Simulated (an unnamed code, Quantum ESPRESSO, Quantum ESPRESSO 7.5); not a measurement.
# 1T-PdS2, layer by layer

What does each added layer of 1T-PdS2 bring in screening, and what does it do to the gap?

Main program and level: Quantum ESPRESSO 7.5; plane-wave DFT, PBE, GBRV ultrasoft pseudopotentials (geometry by the unnamed code with PAW datasets; geometry under PBE and PBE-D3(BJ)).

**1. The structure**

The cell holds 3 atoms: 2 S and 1 Pd. Its edges and angles: a = 3.550 Å, b = 3.550 Å, c = 19.178 Å, α = 90.0°, β = 90.0°, γ = 120.0°. It derives from PdS2. Vacuum lies along c.

**2. Geometry from the unnamed code, 1 layer**

A relaxation in the unnamed code fixes the structure of this slab for the runs on it.

Input file input.yaml:

```yaml
crystal:
  lattice:
    - [3.55, 0.0, 0.0]
    - [-1.775, 3.0743901834, 0.0]
    - [0.0, 0.0, 19.1782632225]
  atoms:
    - { symbol: S, position: [0.6666666667, 0.3333333333, 0.443210102] }
    - { symbol: Pd, position: [0.0, 0.0, 0.5] }
    - { symbol: S, position: [0.3333333333, 0.6666666667, 0.556789898] }
kpoints:
  mp_grid: { grid: [12, 12, 1] }
hamiltonian:
  xc: pbe
scf:
  occupations: { method: fermi_dirac, width: 0.05 }
  convergence: { dr2_threshold: 1.0e-08 }
efield:
  axis: 3
  dipole_correction: true
  ramp_position: 0.97
  ramp_width: 0.04
relax:
  f_tol: 0.01
  cell: { fix: [c, alpha, beta] }
output:
  write_potential: true
  write_density: true
  volumetric_format: npy
```

Started as:

```sh
$ dft run input.yaml --threads 4 --pin off --max-ram 8192MiB --backend cpu --events-out ev --progress --plain --runs-dir out
```

Numbers of over 12 decimals in the logs are rounded to 6 here.

Log:

```text
Warning: relax.cell: scf.convergence.dr2_threshold = 1e-8 eV is looser than the 3e-10 eV advised for a relaxation that steers and ends on the stress (1e-10 eV for each atom of the cell: 3). What an SCF threshold leaves in a stress goes as its square root, and in the free energy as the threshold itself, and one threshold admits the most on a small cell: [figures from the program's tests cut] Set scf.convergence.dr2_threshold to 3e-10 eV or tighter. The threshold is an SCF's pass mark: one that does not reach it within its budget of iterations ends unconverged, or closes short of it on a stop that the run arms, and scf.convergence.dr2_threshold's page says what that costs each kind of run
Engine: dft, x86_64-unknown-linux-gnu
Pseudopotentials: kind: paw
Pseudopotential: S, paw, valence charge 6, recommended cutoff 420 eV (normal), S.paw
Pseudopotential: Pd, paw, valence charge 18, recommended cutoff 420 eV (normal), Pd.paw
Functional definition: PBE
  parameter kappa = 0.804
  parameter beta = 0.066725
  exchange = pbe_x(kappa = kappa, mu = beta*pi^2/3)
  correlation = pbe_c(beta = beta)
Crystal: 3 atoms, lattice volume = 209.313 Å³
Basis set: ecut = 420 eV, 4043 PW (Γ), exchange–correlation on 48×48×270 points (8 copies of the dense FFT grid, shifted against one another)
Bands: 19, of which v1, the nominal top of the filled ones, is band 15 counted from 1 (14 counted from 0)
Symmetry: 6 space group operations
k-points: 19 of 144 (time reversal used)
Non-local potential: S, projectors of the file, l = 0: 2, l = 1: 2, l = 2: 2
Non-local potential: Pd, projectors of the file, l = 0: 2, l = 1: 2, l = 2: 2, l = 3: 1
PAW form: soft (Blöchl's): semilocal exchange-correlation on the pseudo side does not see the compensation charge
PAW one-centre angular grid: S, 110 points (default); XC on 64 Gauss nodes
PAW one-centre angular grid: Pd, 590 points (default); XC on 64 Gauss nodes
Initial density: superposition of atomic densities (neutral atoms: chi_scale 0, normalization atom), corrected by the library's trained network
Initial wavefunctions: pseudopotential atomic-orbital guess
Functional: x = pbe(κ = 0.804, μ = 0.219515), c = pbe(β = 0.066725)
SCF iter   1: F=—  HF=-8777.249804 eV  |F-HF|=—  |Δ(HF+E_count)|=         —  Δρ=2.54e-3  dr2=1.05e-2  ethr=1.77e-3  p=-0.000 e·Å  D=-8.07e-6 V/Å  ΔV_dip=0.00 eV  dr2_dipole=3.70e-8  V_vac-E_F(+/−)=5.73/5.73 eV  ⟨swp⟩=9.0  Hψ=2440  notcnv=0
efield: sawtooth ramp at fractional position 0.9700 (set: `efield.ramp_position`, or a place that a band, a saddle search or an elastic batch's reference lends), width 0.0400; the density the first Hamiltonian is built on has a dipole p = -0.000 e·Å; the dipole correction subtracts the counter field D = -8.07e-6 V/Å, which shifts the + side's vacuum level by +0.00 eV against the − side's; the planar-averaged density in the ramp window peaks in size at 3.7e-6 e/Å³
preconditioner: auto → none  [insulator: Δε(μ)=1.081 eV  Ē_g=9.474 eV  σ=0.050 eV  W_gap=1.00  n_scr=12 (ndim 8)  ℏωp=12.0 eV  f_vac=0.705  D(μ)=0.00/eV (n_scr^D=0)  ε∞_Penn≈2.6]
SCF iter   2: F=—  HF=-8777.247391 eV  |F-HF|=—  |Δ(HF+E_count)|=   2.41e-3  Δρ=1.50e-3  dr2=4.77e-3  ethr=3.50e-5  p=0.000 e·Å  D=1.18e-4 V/Å  ΔV_dip=-0.00 eV  dr2_dipole=9.21e-7  V_vac-E_F(+/−)=5.57/5.57 eV  ⟨swp⟩=2.2  Hψ=826  notcnv=0
SCF iter   3: F=—  HF=-8777.248193 eV  |F-HF|=—  |Δ(HF+E_count)|=   8.02e-4  Δρ=1.58e-3  dr2=7.87e-3  ethr=1.59e-5  p=-0.001 e·Å  D=-4.58e-4 V/Å  ΔV_dip=0.01 eV  dr2_dipole=1.37e-5  V_vac-E_F(+/−)=5.59/5.58 eV  ⟨swp⟩=2.4  Hψ=701  notcnv=0
SCF iter   4: F=—  HF=-8777.247002 eV  |F-HF|=—  |Δ(HF+E_count)|=   1.19e-3  Δρ=2.03e-4  dr2=2.16e-4  ethr=1.59e-5  p=0.001 e·Å  D=6.64e-4 V/Å  ΔV_dip=-0.01 eV  dr2_dipole=2.87e-5  V_vac-E_F(+/−)=5.52/5.53 eV  ⟨swp⟩=2.0  Hψ=532  notcnv=0
SCF iter   5: F=—  HF=-8777.247076 eV  |F-HF|=—  |Δ(HF+E_count)|=   7.40e-5  Δρ=2.23e-4  dr2=6.42e-4  ethr=7.21e-7  p=-0.002 e·Å  D=-1.39e-3 V/Å  ΔV_dip=0.03 eV  dr2_dipole=1.26e-4  V_vac-E_F(+/−)=5.54/5.51 eV  ⟨swp⟩=2.2  Hψ=559  notcnv=0
SCF iter   6: F=—  HF=-8777.247015 eV  |F-HF|=—  |Δ(HF+E_count)|=   6.10e-5  Δρ=5.66e-5  dr2=3.43e-6  ethr=7.21e-7  p=-0.000 e·Å  D=-1.75e-5 V/Å  ΔV_dip=0.00 eV  dr2_dipole=4.18e-8  V_vac-E_F(+/−)=5.52/5.52 eV  ⟨swp⟩=2.1  Hψ=451  notcnv=0
SCF iter   7: F=—  HF=-8777.247094 eV  |F-HF|=—  |Δ(HF+E_count)|=   7.87e-5  Δρ=1.42e-5  dr2=5.01e-7  ethr=1.14e-8  p=-0.000 e·Å  D=-8.34e-6 V/Å  ΔV_dip=0.00 eV  dr2_dipole=5.90e-9  V_vac-E_F(+/−)=5.51/5.51 eV  ⟨swp⟩=3.0  Hψ=685  notcnv=0
SCF iter   8: F=—  HF=-8777.247094 eV  |F-HF|=—  |Δ(HF+E_count)|=   5.53e-8  Δρ=5.13e-6  dr2=5.93e-8  ethr=1.67e-9  p=-0.000 e·Å  D=-4.50e-6 V/Å  ΔV_dip=0.00 eV  dr2_dipole=8.00e-10  V_vac-E_F(+/−)=5.51/5.51 eV  ⟨swp⟩=2.2  Hψ=529  notcnv=0
SCF iter   9: F=-8777.247094 eV  HF=-8777.247094 eV  |F-HF|=3.12e-9  |Δ(HF+E_count)|=  1.91e-10  Δρ=1.30e-6  dr2=4.55e-9  ethr=3.33e-11  p=0.000 e·Å  D=2.80e-7 V/Å  ΔV_dip=-0.00 eV  dr2_dipole=1.07e-10  V_vac-E_F(+/−)=5.51/5.51 eV  ⟨swp⟩=8.0  Hψ=2778  notcnv=0
SCF 1 converged in 9 iterations: F = -8777.247094 eV  dr2 = 4.55e-9
  greatest PAW one-centre occupation: 0.999 electrons in one spin orbital (limit 2), on the Pd atom at site 1 (counted from 0), in its partial waves of l = 0
relax step   1: F+E_penalty+E_count = -8777.24709355 eV  Δ(F+E_penalty+E_count) = +0.000e0 eV  max|allowed force component| = 1.781e0 eV/Å  Δτ_max = 0.0000 Å  P = +3.076 GPa  Ω = 209.313 Å³  fix = [c, alpha, beta]  reactions: c +2.971 GPa  (9 SCF iters, accepted)
Crystal: 3 atoms, lattice volume = 208.382 Å³
Basis set: ecut = 420 eV, 4031 PW (Γ), exchange–correlation on 48×48×270 points (8 copies of the dense FFT grid, shifted against one another)
Initial density: handed on by an earlier stage of this run
Initial wavefunctions: those handed on with the density
iter 1 solved again at ethr=9.72e-5 eV; its pass at ethr=3.10e-3 eV (dr2=2.91e-2 eV) is discarded
SCF iter   1: F=—  HF=-8777.515528 eV  |F-HF|=—  |Δ(HF+E_count)|=         —  Δρ=5.91e-3  dr2=3.13e-2  ethr=9.72e-5  p=0.000 e·Å  D=2.55e-7 V/Å  ΔV_dip=-0.00 eV  dr2_dipole=1.39e-10  V_vac-E_F(+/−)=5.71/5.71 eV  ⟨swp⟩=2.0  Hψ=2513  notcnv=0
[...]
SCF iter   7: F=—  HF=-8777.510910 eV  |F-HF|=—  |Δ(HF+E_count)|=   8.26e-8  Δρ=1.99e-6  dr2=3.44e-8  ethr=1.96e-9  p=-0.000 e·Å  D=-9.89e-6 V/Å  ΔV_dip=0.00 eV  dr2_dipole=7.16e-9  V_vac-E_F(+/−)=5.71/5.71 eV  ⟨swp⟩=1.3  Hψ=369  notcnv=0
SCF iter   8: F=-8777.510910 eV  HF=-8777.510910 eV  |F-HF|=3.60e-10  |Δ(HF+E_count)|=   1.81e-9  Δρ=4.34e-7  dr2=5.37e-10  ethr=3.33e-11  p=-0.000 e·Å  D=-1.62e-6 V/Å  ΔV_dip=0.00 eV  dr2_dipole=1.05e-11  V_vac-E_F(+/−)=5.71/5.71 eV  ⟨swp⟩=9.0  Hψ=2382  notcnv=0
SCF 3 converged in 8 iterations: F = -8777.510910 eV  dr2 = 5.37e-10
relax step   3: F+E_penalty+E_count = -8777.51091030 eV  Δ(F+E_penalty+E_count) = -9.354e-4 eV  max|allowed force component| = 1.293e-2 eV/Å  Δτ_max = 0.0020 Å  P = +0.050 GPa  Ω = 209.202 Å³  energy of the carried Pulay correction = +5.755e-6 eV  fix = [c, alpha, beta]  reactions: c +0.026 GPa  (8 SCF iters, accepted)
[...]
relax step   4: F+E_penalty+E_count = -8777.51095863 eV  Δ(F+E_penalty+E_count) = -4.833e-5 eV  max|allowed force component| = 2.673e-4 eV/Å  Δτ_max = 0.0006 Å  P = +0.001 GPa  Ω = 209.582 Å³  energy of the carried Pulay correction = -1.398e-5 eV  fix = [c, alpha, beta]  reactions: c +0.001 GPa  (7 SCF iters, accepted)
Initial wavefunctions: pseudopotential atomic-orbital guess (no wavefunctions were taken with the density)
iter 1 solved again at ethr=1.39e-6 eV; its pass at ethr=3.10e-3 eV (dr2=4.16e-4 eV) is discarded
SCF iter   1: F=—  HF=-8777.510840 eV  |F-HF|=—  |Δ(HF+E_count)|=         —  Δρ=1.46e-5  dr2=1.09e-8  ethr=1.39e-6  p=-0.000 e·Å  D=-1.41e-6 V/Å  ΔV_dip=0.00 eV  dr2_dipole=1.85e-15  V_vac-E_F(+/−)=5.71/5.71 eV  ⟨swp⟩=3.3  Hψ=3410  notcnv=0
efield: sawtooth ramp at fractional position 0.9700 (set: `efield.ramp_position`, or a place that a band, a saddle search or an elastic batch's reference lends), width 0.0400; the density the first Hamiltonian is built on has a dipole p = -0.000 e·Å; the dipole correction subtracts the counter field D = -1.41e-6 V/Å, which shifts the + side's vacuum level by +0.00 eV against the − side's; the planar-averaged density in the ramp window peaks in size at 2.0e-6 e/Å³
eigensolver tolerance schedule: the retry pair's looser diagonalisation over-reported the residual by 38067.54 of it (diagonalisation noise at an unbounded share of the residual, at the tolerance the schedule requests for it); recorded, not acted on — ethr = c·dr2/N_el stays at c = 1.0e-1
preconditioner: auto → none  [insulator: Δε(μ)=1.254 eV  Ē_g=8.960 eV  σ=0.050 eV  W_gap=1.00  n_scr=12 (ndim 8)  ℏωp=12.0 eV  f_vac=0.691  D(μ)=0.00/eV (n_scr^D=0)  ε∞_Penn≈2.8]
SCF iter   2: F=—  HF=-8777.510927 eV  |F-HF|=—  |Δ(HF+E_count)|=   8.71e-5  Δρ=7.30e-6  dr2=4.73e-9  ethr=3.33e-11  p=-0.000 e·Å  D=-1.38e-6 V/Å  ΔV_dip=0.00 eV  dr2_dipole=2.08e-11  V_vac-E_F(+/−)=5.71/5.71 eV  ⟨swp⟩=11.3  Hψ=3366  notcnv=0
SCF iter   3: F=—  HF=-8777.510959 eV  |F-HF|=—  |Δ(HF+E_count)|=   3.17e-5  Δρ=3.44e-6  dr2=1.70e-8  ethr=1.58e-11  p=-0.000 e·Å  D=-4.99e-6 V/Å  ΔV_dip=0.00 eV  dr2_dipole=1.10e-9  V_vac-E_F(+/−)=5.71/5.71 eV  ⟨swp⟩=3.6  Hψ=705  notcnv=0  recentre
SCF iter   4: F=—  HF=-8777.510967 eV  |F-HF|=—  |Δ(HF+E_count)|=   8.11e-6  Δρ=1.58e-6  dr2=1.79e-8  ethr=1.58e-11  p=0.000 e·Å  D=3.95e-6 V/Å  ΔV_dip=-0.00 eV  dr2_dipole=3.85e-9  V_vac-E_F(+/−)=5.71/5.71 eV  ⟨swp⟩=2.8  Hψ=606  notcnv=0
SCF iter   5: F=-8777.510971 eV  HF=-8777.510969 eV  |F-HF|=1.93e-6  |Δ(HF+E_count)|=   1.43e-6  Δρ=9.13e-7  dr2=2.95e-9  ethr=1.58e-11  p=-0.000 e·Å  D=-4.21e-6 V/Å  ΔV_dip=0.00 eV  dr2_dipole=5.86e-10  V_vac-E_F(+/−)=5.71/5.71 eV  ⟨swp⟩=8.7  Hψ=2485  notcnv=0
SCF 5 converged in 5 iterations: F = -8777.510971 eV  dr2 = 2.95e-9
relax step   5: F+E_penalty+E_count = -8777.51097050 eV  Δ(F+E_penalty+E_count) = -1.187e-5 eV  max|allowed force component| = 2.848e-4 eV/Å  Δτ_max = 0.0000 Å  P = +0.000 GPa  Ω = 209.582 Å³  fix = [c, alpha, beta]  reactions: c -0.000 GPa  stress off target by 2.28e-4 GPa on what of the cell is left free  SCF on the basis re-selected at this cell (its energy is not comparable with the rows above)  (5 SCF iters)
basis re-selected at this cell: Δ(F+E_penalty+E_count) = -1.187e-5 eV, ΔP = -0.001 GPa vs the last step (what re-selecting the basis moved, of the pressure what is left beyond the Pulay correction that the steps carried, after the strain that the cell walked since its last selection, with what the two solves' SCF thresholds leave and, on support functions, any second-order correction that the steps lacked; it is no m [...]
WARN: The input density's exchange-correlation potential varies sharply where the density is thin. Do not read a vacuum level from v_tot or v_xc, or from such a field of the output density. On a cell that repeats whose density bears no net charge and no dipole along the vacuum's axis use v_es (v_loc + v_h of the components); under efield.dipole_correction with no amplitude use v_es + v_field, which holds any external [...]
SCF converged after 5 iterations
Free energy (F): -8777.510971 eV
Harris-Foulkes:  -8777.510969 eV  (|F-HF|=1.93e-6)
Internal energy: -8777.510970 eV  (E = F + TS)
E sigma→0 (E₀):  -8777.510970 eV
Entropy (-TS):   -0.000001 eV (-0.000 meV/atom)
Fermi energy:    -1.672162 eV
Dipole field:    D = 0.000028 V/Å  (p = 0.000032 e·Å, saw-weighted, corrected)
Work function:   Φ+ = 5.7091 eV   Φ− = 5.7097 eV
Levels:          The Fermi level and band energies are counted from a zero that moves with the ramp; work functions are not
--- Per-component energies (eV) ---
  E_band       = -642.847494
  E_kinetic    = 722.142921
  E_local      = -19255.374624  (includes V_loc(G=0)·N_el)
  E_nonlocal   = 272.201307
  E_hartree    = 9169.579300
  E_xc         = -361.523988
  E_vxc        = -384.690948  (∫ρ·V_xc dr)
  E_paw        = -4948.798866  (= ΣΔE_a)
  E_vpaw       = -336.287482  (= ΣTr[D̂ρ^β])
  E_aug_tail   = 0.000215  (compensation charges beyond the density's cutoff)
  E_efield     = 0.000000  (sawtooth field / dipole correction)
  E_vefield    = -0.000159  (∫n·V_field dr)
  E_ewald      = 5624.262765
  E_smearing   = -0.000001  (= −TS)
  E_closure    = 0.000000  (closes the sum)
  Σ components = -8777.510971   (vs F -8777.510971, Δ=0.00e0)
--- Forces (eV/Å), atoms counted from 1 ---
  atom   1  S      0.00000000     0.00000000     0.00025614
  atom   2  Pd     0.00000000    -0.00000000     0.00003772
  atom   3  S     -0.00000000    -0.00000000    -0.00028020
  max |Σ_I F_I| component: 1.37e-5 eV/Å
--- Stress (GPa, compression-positive) ---
        0.000228       0.000000       0.000000
        0.000000       0.000228      -0.000000
        0.000000      -0.000000      -0.000397
  P = ⅓ Tr σ = 0.0000 GPa (0.000 kbar)
--- Band table (eV; the first three rows and the last of 19) ---
  k-point 0: bands = [... 11 lower, -3.2137, -2.8402, -2.3232, -2.3232, 0.2472, 0.2472, 3.3047, 3.6286]
  k-point 1: bands = [... 11 lower, -3.3953, -2.7202, -2.4000, -2.3306, -0.1101, 0.1609, 3.4636, 3.7507]
  k-point 2: bands = [... 11 lower, -3.8071, -2.5982, -2.4507, -2.4206, -0.8032, 0.0008, 3.8512, 4.0525]
  k-point 18: bands = [... 11 lower, -4.8829, -4.3448, -3.3452, -3.3452, -0.7303, -0.7303, 5.4745, 6.7013]
--- Relaxed structure (4 steps of the walk, 4 accepted, 1 SCFs on fresh bases) ---
  F+E_penalty+E_count = -8777.51097050 eV   max|allowed force component| = 2.848e-4 eV/Å   (the final SCF, on the basis selected at the relaxed cell)
  cell:  # Å, volume = 209.5823 Å³
    - [3.552281, 1.688615044695802e-19, 0]
    - [-1.776141, 3.076366, 0]
    - [0, 0, 19.1782632225]
  atoms:
    - { symbol: S, position: [0.666667, 0.333333, 0.435303] }
    - { symbol: Pd, position: [0, 0, 0.500000] }
    - { symbol: S, position: [0.333333, 0.666667, 0.564698] }
```

The job ended after 7.9 s (4 threads of Intel Xeon Platinum 8559C (Emerald Rapids), shared host; peak memory 0.65 GiB).

Step by step:

```csv
step,energy less that of the first step (eV),largest force component (eV/Å),pressure (GPa),volume (Å³)
1,0.0000,1.7809,3.08,209.31
2,-0.2629,0.0764,0.22,208.38
3,-0.2638,0.0129,0.05,209.20
4,-0.2639,0.0003,0.00,209.58
5*,-0.2639,0.0003,0.00,209.58
```

Relaxation steps marked * repeat the geometry before them on a plane-wave basis chosen anew for their cell, so energy and pressure can jump there.

```csv
cell as run,before,after,change
a (Å),3.550,3.552,+0.1 %
b (Å),3.550,3.552,+0.1 %
```

The atoms that moved most (Å, along periodic axes as changes of fractional coordinates times the final cell, across vacuum about the mean position):

```csv
atom,dx,dy,dz,length
S3,0.000,0.000,0.152,0.152
S1,0.000,0.000,-0.152,0.152
```

The relaxed structure:

```xyz
3
Lattice="3.5523 0.0000 0.0000 -1.7761 3.0764 0.0000 0.0000 0.0000 19.1783" Properties=species:S:1:pos:R:3
S     1.7761    1.0255    8.3483
Pd    0.0000    0.0000    9.5891
S     0.0000    2.0509   10.8299
```

Numbers from this step:

```
free energy                                                      : -8777.5110 eV
Fermi energy                                                     : -1.672 eV
gap by band count                                                : 1.254 eV
symmetry operations                                              : 6
dipole along the normal                                          : 3.20e-5 e·Å
vacuum level at the upper face over a Fermi level inside the gap : 5.709 eV
vacuum level at the lower face over a Fermi level inside the gap : 5.710 eV
```

[end of part 1 of 8]

[Logs are printed without paths, hosts, clocks, repeated set-up lines and the standing remarks that a program may print on its own settings, such as how far it seeks lower states.]

[Hosts, paths, dates, database ids (printed as entryN), source tags and the programs' standing remarks are cut or masked in the printed files.]

[Maps of the electrostatic potential energy from the unnamed code leave out the sawtooth potential of an applied field or a dipole correction, so their vacuum need not be flat; planar profiles and work functions include it.]
